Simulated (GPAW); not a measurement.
# Core-hole calculation of the Ni K edge in InNi3N (Pm-3m)

Aim: the near-edge shape at the Ni K edge of InNi3N (Pm-3m), and what the core hole does to it.

Main program and level: GPAW 26.7.0; X-ray absorption from dipole matrix elements to empty bands, plane-wave PAW LDA.

### Step 1. The structure

It takes space group Pm-3m (No. 221, cubic). Conventional cell: a = 3.840 Å, b = 3.840 Å, c = 3.840 Å, α = 90.00°, β = 90.00°, γ = 90.00°. Nearest to In lie 12 Ni at 2.72 Å. Nearest to Ni lie 2 N at 1.92 Å. N has 6 Ni at 1.92 Å nearest. Farther neighbours and most contacts between anions are not listed.

As a file:

```xyz
5
Lattice="3.8399 0.0000 0.0000 0.0000 3.8399 0.0000 0.0000 0.0000 3.8399" Properties=species:S:1:pos:R:3 pbc="T T T"
In    0.0000    0.0000    0.0000
Ni    0.0000    1.9199    1.9199
Ni    1.9199    0.0000    1.9199
Ni    1.9199    1.9199    0.0000
N     1.9199    1.9199    1.9199
```

### Step 2. The field without a hole

The ground state comes first: it tells whether the system has a gap, which decides how the excited electron is treated.

scf.py reads:

```python
import numpy as np
from ase import Atoms
from ase.parallel import parprint, paropen
from gpaw import GPAW, PW, FermiDirac, Mixer, MixerDif, setup_paths
from gpaw.test import gen
setup_paths.insert(0, '.')
gen('Ni', name='nch1s', xcname='LDA', corehole=(1, 0, 0), write_xml=True)
from gpaw.mpi import world
world.barrier()

atoms = Atoms('InNi3N',
    cell=[[3.83985571, 0, 0],
     [0, 3.83985571, 0],
     [0, 0, 3.83985571]],
    scaled_positions=[[0, 0, 0],
     [0, 0.5, 0.5],
     [0.5, 0, 0.5],
     [0.5, 0.5, 0],
     [0.5, 0.5, 0.5]],
    magmoms=[0.0, 2.0, -2.0, 2.0, 0.0],
    pbc=True)
atoms.calc = calc = GPAW(legacy_gpaw=True, mode=PW(500, force_complex_dtype=True), xc='LDA', setups={1: 'nch1s'},
    kpts={'size': (7, 7, 7), 'gamma': True}, occupations=FermiDirac(0.05),
    charge=0, mixer=MixerDif(0.05, 8, 50), maxiter=150,
    convergence={'density': 0.0001, 'eigenstates': 1e-6}, txt='scf.txt')
energy = atoms.get_potential_energy() + calc.get_reference_energy()
ef = calc.get_fermi_level()
out = dict(energy=energy, fermi=ef, forces=atoms.get_forces().tolist(), magmoms=atoms.get_magnetic_moments().tolist())
parprint(f'all-electron energy {energy:.4f} eV, Fermi level {ef:.4f} eV')
ev = np.array([[calc.get_eigenvalues(k, s) for k in range(len(calc.get_ibz_k_points()))] for s in range(calc.get_number_of_spins())])
out['homo'], out['lumo'], out['counts'] = ev[ev < ef].max(), ev[ev > ef].min(), sorted(set((ev < ef).sum((0, 2)).tolist()))
out['filled'] = (ev[:, 0] < ef).sum(1).tolist()
import json
with paropen('out.json', 'w') as f:
    json.dump(out, f)
```

On the command line:

```
OMP_NUM_THREADS=1 mpirun -n 4 gpaw python scf.py
```

Numbers of over 12 decimals in the logs are rounded to 6 here.

Log:

```text
Input parameters:
  convergence: {density: 0.0001,
                eigenstates: 1e-06}
  kpts: {gamma: True,
         size: (7, 7, 7)}
  maxiter: 150
  mixer: {backend: pulay,
          beta: 0.05,
          method: difference,
          nmaxold: 8,
          weight: 50}
  mode: {ecut: 500.0,
         force_complex_dtype: True,
         name: pw}
  occupations: {fixmagmom: False,
                name: fermi-dirac,
                width: 0.05}
  setups: {1: nch1s}

Initialize ...

[... PAW data sets ...]

Reference energy: -285206.952475  # eV

Spin-polarized calculation.
Initial magnetic moment: 2.000000

[... convergence settings ...]
Symmetries present (total): 8
  [... symmetry matrices ...]

343 k-points: 7 x 7 x 7 Monkhorst-Pack grid
64 k-points in the irreducible part of the Brillouin zone
       k-points in crystal coordinates                weights
   0:     0.00000000    0.00000000    0.00000000          1/343
   1:     0.00000000    0.00000000    0.14285714          2/343
   2:     0.00000000    0.00000000    0.28571429          2/343
   3:     0.00000000    0.00000000    0.42857143          2/343
   4:     0.00000000    0.14285714    0.00000000          2/343
   5:     0.00000000    0.14285714    0.14285714          4/343
   6:     0.00000000    0.14285714    0.28571429          4/343
   7:     0.00000000    0.14285714    0.42857143          4/343
   8:     0.00000000    0.28571429    0.00000000          2/343
   9:     0.00000000    0.28571429    0.14285714          4/343
          ...
  63:     0.42857143    0.42857143    0.42857143          8/343

Wave functions: Plane wave expansion
  Cutoff energy: 500.000 eV
  Number of coefficients (min, max): 1410, 1449
  Pulay-stress correction: 0.000000 eV/Ang^3 (de/decut=0.000000)
  Using FFTW library
  Wavefunction extrapolation:
    Improved wavefunction reuse through dual PAW basis

Occupation numbers: Fermi-Dirac:
  width: 0.0500  # eV

Eigensolver
   Davidson(niter=2)

Densities:
  Coarse grid: 20*20*20 grid
  Fine grid: 40*40*40 grid
  Total Charge: 0.000000

Density mixing:
  Method: difference
  Backend: pulay
  Linear mixing parameter: 0.05
  old densities: 8
  Width of damping distribution: 1.1
  Damping of long wavelength oscillations: 50

[... Hamiltonian set-up ...]
Number of atoms: 5
Number of atomic orbitals: 49
Number of bands in calculation: 45
Number of valence electrons: 66
Bands to converge: occupied

... initialized

Initializing position-dependent things.

Density initialized from atomic densities
Creating initial wave functions:
  45 bands from LCAO basis set

Positions:
   0 In     0.000000    0.000000    0.000000    ( 0.0000,  0.0000,  0.0000)
   1 Ni     0.000000    1.919928    1.919928    ( 0.0000,  0.0000,  2.0000)
   2 Ni     1.919928    0.000000    1.919928    ( 0.0000,  0.0000, -2.0000)
   3 Ni     1.919928    1.919928    0.000000    ( 0.0000,  0.0000,  2.0000)
   4 N      1.919928    1.919928    1.919928    ( 0.0000,  0.0000,  0.0000)

Unit cell:
           periodic     x           y           z      points  spacing
  1. axis:    yes    3.839856    0.000000    0.000000    20     0.1920
  2. axis:    yes    0.000000    3.839856    0.000000    20     0.1920
  3. axis:    yes    0.000000    0.000000    3.839856    20     0.1920

  Lengths:   3.839856   3.839856   3.839856
  Angles:   90.000000  90.000000  90.000000

Effective grid spacing dv^(1/3) = 0.1920

iter:   1   -37.969338                   +2.0019
iter:   2   -38.886904   -0.47  -1.41    +0.7600
iter:   3   -38.190804   -0.95  -1.50    +0.1274
iter:   4   -38.136002   -2.26  -1.83    +0.0891
iter:   5   -38.118746   -2.40  -1.90    +0.0206
iter:   6   -38.394066   -2.24  -2.05    +0.0073
iter:   7   -38.119439   -2.09  -1.95    -0.0007
iter:   8   -38.120828   -3.34  -2.59    -0.0004
iter:   9   -38.105821c  -3.54  -2.66    -0.0002
iter:  10   -38.105992c  -4.45  -3.29    -0.0001
iter:  11   -38.105042c  -4.99  -3.45    -0.0000
iter:  12   -38.105023c  -5.73  -3.91    -0.0000
iter:  13   -38.105033c  -6.74c -4.30c   +0.0000

Converged after 13 iterations.

Dipole moment: (-0.000000, -0.000000, -0.000000) |e|*Ang

Total magnetic moment: (0.000000, 0.000000, 0.000002)
Local magnetic moments:
   0 In ( 0.000000,  0.000000, -0.000001)
   1 Ni ( 0.000000,  0.000000,  0.000001)
   2 Ni ( 0.000000,  0.000000, -0.000001)
   3 Ni ( 0.000000,  0.000000,  0.000001)
   4 N  ( 0.000000,  0.000000, -0.000000)

Energy contributions relative to reference atoms: (reference = -285206.952475)

Kinetic:        +40.945900
Potential:      -29.401644
External:        +0.000000
XC:             -49.734245
Entropy (-ST):   -0.015659
Local:           +0.092785
SIC:             +0.000000
--------------------------
Free energy:    -38.112862
Extrapolated:   -38.105033

Spin contamination: 0.000002 electrons
Showing only first 2 kpts
                      Up                     Down
 Kpt  Band  Eigenvalues  Occupancy  Eigenvalues  Occupancy
  0    31      8.90983    1.00000      8.90983    1.00000
  0    32      9.03755    1.00000      9.03756    1.00000
  0    33     10.62798    0.00000     10.62798    0.00000
  0    34     11.99460    0.00000     11.99460    0.00000

  1    31      8.91990    1.00000      8.91990    1.00000
  1    32      8.96226    1.00000      8.96227    1.00000
  1    33     10.71571    0.00000     10.71571    0.00000
  1    34     11.42924    0.00000     11.42924    0.00000

Fermi level: 9.81486

No gap
No difference between direct/indirect transitions

Forces in eV/Ang:
  0 In   -0.00000    0.00000    0.00000
  1 Ni   -0.00000    0.00000    0.00000
  2 Ni   -0.00000    0.00000    0.00000
  3 Ni   -0.00000    0.00000    0.00000
  4 N     0.00000    0.00000    0.00000
Scalar-relativistic atomic LDA calculation for Ni (Nickel, Z=28)
Core hole in 1s state (1s occupation: 2.0)
600 radial gridpoints.
|------------------------------------------------|
|------------------------------------------------|
[... the atom generator's iteration count ...]

Energy contributions:
-------------------------
Kinetic:    +1537.751258
XC:           -60.699976
Potential:  -2994.820198
-------------------------
Total:      -1517.768916

state      eigenvalue         ekin         rmax
-----------------------------------------------
1s^2.0 :  -301.035028   388.934024        0.035
2s^2.0 :   -35.997604    72.392377        0.205
2p^6.0 :   -31.023259    70.728959        0.165
3s^2.0 :    -4.059448    15.962886        0.640
3p^6.0 :    -2.618967    14.035345        0.646
3d^8.0 :    -0.335915     8.991402        0.627
4s^2.0 :    -0.215280     1.327822        2.220
4p^0.0 :    -0.049170     0.563687        3.144
-----------------------------------------------
(units: Bohr and Hartree)

Generating PAW setup
Kinetic energy of the core from tauc = 1391.507298
Cutoffs:
rc(s)=2.200
rc(p)=2.280
rc(d)=2.150
rc(vbar)=2.220
rc(comp)=2.180
rc(nct)=2.280

Kinetic energy of the core states: 1378.952329
Charge: 0.0
Core electrons: 12.0
Valence electrons: 16.0
Pseudo-core charge: 0.043714
Shape function alpha=2.104
Pseudo-electron charge 4.284307
state    eigenvalue         norm
--------------------------------
4s(2) :    -0.215280     1.060160
*s    :     0.784720
3p(6) :    -2.618967     0.052480
4p(0) :    -0.049170     1.003908
3d(8) :    -0.335915     0.225674
*d    :     0.664085
--------------------------------

Diagonalizing with gridspacing h=0.050

state   all-electron     PAW
-------------------------------
4s:      -0.215280    -0.215531
3p:      -2.618967    -2.619713
3d:      -0.335915    -0.336667
*f:                    0.071842
-------------------------------
all-electron energy -285245.0575 eV, Fermi level 9.8149 eV
```

Elapsed: 15 s, on 4 MPI ranks of AMD EPYC 9R45 (Zen 5), shared host; peak memory 0.3 GiB; 61 s of CPU time.

The mesh shows no gap, so the system is treated as a metal and the core electron is put at the Fermi level (neutral cell).

### Step 3. Spectrum without a core hole, Ni atom 2

Without a hole the spectrum is the empty density of states of the right symmetry on the absorber, weighted by matrix elements. It needs only the small cell and serves as the baseline. The data set with a hole of occupation 0 only carries the core orbital.

The absorber has 2 N at 1.92 Å (linear, site symmetry 4/mmm).

xas.py reads:

```python
import numpy as np
from ase import Atoms
from ase.parallel import parprint, paropen
from gpaw import GPAW, PW, FermiDirac, Mixer, MixerDif, setup_paths
from gpaw.test import gen
setup_paths.insert(0, '.')
gen('Ni', name='nch1s', xcname='LDA', corehole=(1, 0, 0), write_xml=True)
from gpaw.mpi import world
world.barrier()

atoms = Atoms('InNi3N',
    cell=[[3.83985571, 0, 0],
     [0, 3.83985571, 0],
     [0, 0, 3.83985571]],
    scaled_positions=[[0, 0, 0],
     [0, 0.5, 0.5],
     [0.5, 0, 0.5],
     [0.5, 0.5, 0],
     [0.5, 0.5, 0.5]],
    magmoms=[0.0, 2.0, -2.0, 2.0, 0.0],
    pbc=True)
atoms.calc = calc = GPAW(legacy_gpaw=True, mode=PW(500, force_complex_dtype=True), xc='LDA', setups={1: 'nch1s'},
    kpts={'size': (9, 9, 9), 'gamma': True}, occupations=FermiDirac(0.1),
    charge=0, mixer=MixerDif(0.05, 8, 50), maxiter=150,
    convergence={'density': 0.0001, 'eigenstates': 1e-6}, txt='scf.txt')
energy = atoms.get_potential_energy() + calc.get_reference_energy()
ef = calc.get_fermi_level()
out = dict(energy=energy, fermi=ef, forces=atoms.get_forces().tolist(), magmoms=atoms.get_magnetic_moments().tolist())
parprint(f'all-electron energy {energy:.4f} eV, Fermi level {ef:.4f} eV')
ev = np.array([[calc.get_eigenvalues(k, s) for k in range(len(calc.get_ibz_k_points()))] for s in range(calc.get_number_of_spins())])
out['homo'], out['lumo'], out['counts'] = ev[ev < ef].max(), ev[ev > ef].min(), sorted(set((ev < ef).sum((0, 2)).tolist()))
out['filled'] = (ev[:, 0] < ef).sum(1).tolist()

from ase.units import Ha
from gpaw.xas import dipole_matrix_elements
nb = int(calc.get_number_of_electrons() / 2) + 52
top = nb
nscf = calc.fixed_density(kpts={'size': (5, 5, 5), 'gamma': True},
    convergence={'eigenstates': 1.0}, txt='nscf.txt')
nscf.diagonalize_full_hamiltonian(nbands=nb)
cell = atoms.cell.array
ops = [cell.T @ U.T @ np.linalg.inv(cell.T) for U in nscf.wfs.kd.symmetry.op_scc]
E = np.arange(-25, 34, 0.1)
fwhm = np.interp(E, [4, 25], [1.44, 3.5])
Y, X, zero, highest = 0, 0, 1e9, 1e9
for spin in range(nscf.get_number_of_spins()):
    wfs = nscf.wfs
    mine = wfs.bd.get_slice()  # this rank's bands
    A = dipole_matrix_elements(wfs.setups[1])
    eps = np.zeros((wfs.kd.nibzkpts, nb))
    d = np.zeros((3, A.shape[1], wfs.kd.nibzkpts, nb), complex)
    for kpt in wfs.kpt_u:
        if kpt.s == spin and 1 in kpt.P_ani:
            eps[kpt.k, mine] = kpt.eps_n * Ha
            d[:, :, kpt.k, mine] = (kpt.weight * wfs.nspins / 2) ** 0.5 * np.inner(A, kpt.P_ani[1])
    world.sum(eps)
    world.sum(d)
    T = np.einsum('amkn,bmkn->abkn', d, d.conj()).real
    T = sum(np.einsum('ai,ijkn,bj->abkn', R, T, R) for R in ops) / len(ops)
    empty = eps > ef
    zero, highest = min(zero, eps[empty].min()), min(highest, eps[:, top - 1].min())
    lines = [(eps, T, empty)] if spin == 0 else lines + [(eps, T, empty)]
for eps, T, empty in lines:
    f = np.einsum('aakn->akn', T).reshape(3, -1)
    x = eps.ravel() - zero
    w = np.interp(x, E, fwhm) / 2.35482
    g = np.exp(-0.5 * ((E[:, None] - x) / w) ** 2) / (w * (2 * np.pi) ** 0.5)
    Y = Y + (f * empty.ravel()) @ g.T
    X = X + (f * ~empty.ravel()) @ g.T
out.update(E=E.round(2).tolist(), xas=Y.tolist(), xes=X.tolist(), zero=zero, valid=highest - zero, nk=len(eps), nb=nb)
for i in range(0, len(E), 10):
    parprint(f'{E[i]:7.2f}', *(f'{v:10.3e}' for v in Y[:, i]))
import json
with paropen('out.json', 'w') as f:
    json.dump(out, f)
```

On the command line:

```
OMP_NUM_THREADS=1 mpirun -n 4 gpaw python xas.py
```

Log:

```text
Input parameters:
  convergence: {density: 0.0001,
                eigenstates: 1e-06}
  kpts: {gamma: True,
         size: (9, 9, 9)}
  maxiter: 150
  mixer: {backend: pulay,
          beta: 0.05,
          method: difference,
          nmaxold: 8,
          weight: 50}
  mode: {ecut: 500.0,
         force_complex_dtype: True,
         name: pw}
  occupations: {fixmagmom: False,
                name: fermi-dirac,
[...]
4s:      -0.215280    -0.215531
3p:      -2.618967    -2.619713
3d:      -0.335915    -0.336667
*f:                    0.071842
-------------------------------
all-electron energy -285245.0535 eV, Fermi level 9.7946 eV
 -25.00 4.073e-255 8.813e-255 8.814e-255
 -24.00 2.666e-245 5.692e-245 5.692e-245
 -23.00 1.114e-235 2.329e-235 2.329e-235
 -22.00 2.978e-226 6.041e-226 6.041e-226
[...]
32.00  3.231e-07  4.327e-07  4.327e-07
  33.00  3.199e-07  4.260e-07  4.260e-07
[key lines of the parts left out:]
Converged after 13 iterations.
Dipole moment: (-0.000000, -0.000000, -0.000000) |e|*Ang
Free energy:    -38.135780
Fermi level: 9.79459
```

It took 57 s on 4 MPI ranks; peak memory 0.61 GiB.

The Ni K spectrum, Ni atom 2, no core hole (energy from the lowest empty level; intensity scaled to a mean of 1 over the first 20 eV):

```
E (eV)  intensity
  -2.0       0.00
  -1.0       0.01
   0.0       0.09
   1.0       0.31
   2.0       0.45
   3.0       0.39
   4.0       0.38
   5.0       0.36
   6.0       0.67
   7.0       1.16
   8.0       1.24
   9.0       1.08
  10.0       1.08
  11.0       1.07
  12.0       1.03
  13.0       1.16
  14.0       1.25
  15.0       1.31
  16.0       1.43
  17.0       1.56
  18.0       1.67
  19.0       1.61
  20.0       1.39
  21.0       1.19
  22.0       1.08
  23.0       1.00
  24.0       0.91
  25.0       0.87
  26.0       0.87
  27.0       0.87
  28.0       0.86
  29.0       0.90
  30.0       0.99
  31.0       1.08
  32.0       1.10
```

Main maxima below 30 eV (height): 1.9 eV (0.45), 7.6 eV (1.27), 10.5 eV (1.10) and 18.2 eV (1.68). A K edge sees empty p states, which here mix into the lowest empty bands, so that weight starts at the zero.

The same matrix elements for filled bands give the Ni K emission of Ni atom 2 (ground-state approximation; energy from the lowest empty level, largest value 1):

```
E (eV)  emission
-24.00      0.00
-23.25      0.00
-22.50      0.00
-21.75      0.00
-21.00      0.00
-20.25      0.00
-19.50      0.00
-18.75      0.00
-18.00      0.05
-17.25      0.26
-16.50      0.36
-15.75      0.16
-15.00      0.07
-14.25      0.03
-13.50      0.00
-12.75      0.00
-12.00      0.00
-11.25      0.00
-10.50      0.02
 -9.75      0.14
 -9.00      0.32
 -8.25      0.35
 -7.50      0.57
 -6.75      0.95
 -6.00      0.88
 -5.25      0.42
 -4.50      0.38
 -3.75      0.60
 -3.00      0.51
 -2.25      0.36
 -1.50      0.28
 -0.75      0.27
  0.00      0.13
  0.75      0.02
  1.50      0.00
  2.25      0.00
  3.00      0.00
```

Emission maxima: -16.6 eV (0.37), -6.4 eV (1.00) and -3.6 eV (0.61).

### Step 4. Supercell without a hole, the energy reference

The photon energy needs a difference of total energies, so the cell and mesh of the coming hole run are first run without a hole.

Changes to scf.py since step 2:

```diff
@@ -10,15 +10,20 @@
 
-atoms = Atoms('InNi3N',
-    cell=[[3.83985571, 0, 0],
-     [0, 3.83985571, 0],
-     [0, 0, 3.83985571]],
+atoms = Atoms('In2Ni6N2',
+    cell=[[3.83985571, 0, 3.83985571],
+     [0, 3.83985571, 3.83985571],
+     [0, -3.83985571, 3.83985571]],
     scaled_positions=[[0, 0, 0],
      [0, 0.5, 0.5],
+     [0, 0.5, 0],
+     [0, 0, 0.5],
+     [0.5, 0, 0],
+     [0.5, 0.5, 0.5],
      [0.5, 0, 0.5],
      [0.5, 0.5, 0],
-     [0.5, 0.5, 0.5]],
-    magmoms=[0.0, 2.0, -2.0, 2.0, 0.0],
+     [0.5, 0.25, 0.75],
+     [0.5, 0.75, 0.25]],
+    magmoms=[0.0, 0.0, 2.0, 2.0, -2.0, -2.0, 2.0, 2.0, 0.0, 0.0],
     pbc=True)
-atoms.calc = calc = GPAW(legacy_gpaw=True, mode=PW(500, force_complex_dtype=True), xc='LDA', setups={1: 'nch1s'},
-    kpts={'size': (7, 7, 7), 'gamma': True}, occupations=FermiDirac(0.05),
+atoms.calc = calc = GPAW(legacy_gpaw=True, mode=PW(500, force_complex_dtype=True), xc='LDA', setups={2: 'nch1s'},
+    kpts={'size': (4, 4, 4), 'gamma': True}, occupations=FermiDirac(0.1),
     charge=0, mixer=MixerDif(0.05, 8, 50), maxiter=150,
```

On the command line:

```
OMP_NUM_THREADS=1 mpirun -n 4 gpaw python scf.py
```

Log:

```text
Input parameters:
  convergence: {density: 0.0001,
                eigenstates: 1e-06}
  kpts: {gamma: True,
         size: (4, 4, 4)}
  maxiter: 150
  mixer: {backend: pulay,
          beta: 0.05,
          method: difference,
          nmaxold: 8,
          weight: 50}
  mode: {ecut: 500.0,
         force_complex_dtype: True,
         name: pw}
  occupations: {fixmagmom: False,
                name: fermi-dirac,
[...]
*s    :     0.784720
3p(6) :    -2.618967     0.052480
4p(0) :    -0.049170     1.003908
3d(8) :    -0.335915     0.225674
*d    :     0.664085
--------------------------------

Diagonalizing with gridspacing h=0.050

state   all-electron     PAW
-------------------------------
4s:      -0.215280    -0.215531
3p:      -2.618967    -2.619713
3d:      -0.335915    -0.336667
*f:                    0.071842
-------------------------------
all-electron energy -570490.1389 eV, Fermi level 9.8479 eV
[key lines of the parts left out:]
Converged after 14 iterations.
Dipole moment: (-0.000000, -0.000000, -0.000000) |e|*Ang
Free energy:    -76.289610
Fermi level: 9.84786
```

Wall time 43 s (4 MPI ranks); peak memory 0.54 GiB; 2.9 min of CPU time.

Reference energy: -570490.139 eV with the cores included.

[end of part 1 of 3]

[Banner, clock and machine lines of the logs are left out without a mark of their own.]

[Logs are printed without paths, hosts, clocks, repeated set-up lines and the standing remarks that a program may print on its own settings, such as how far it seeks lower states.]

[Hosts, paths, dates, database ids (printed as entryN), source tags and the programs' standing remarks are cut or masked in the printed files.]

[Lists of maxima count a maximum above −3 eV only where it reaches 4 % of the highest in the window and stands out from its surroundings by 2 % of it (1.5 % where it reaches 55 %); shoulders and weaker maxima are passed over, and of the rest the first, up to two pre-edge ones and the few strongest are named.]
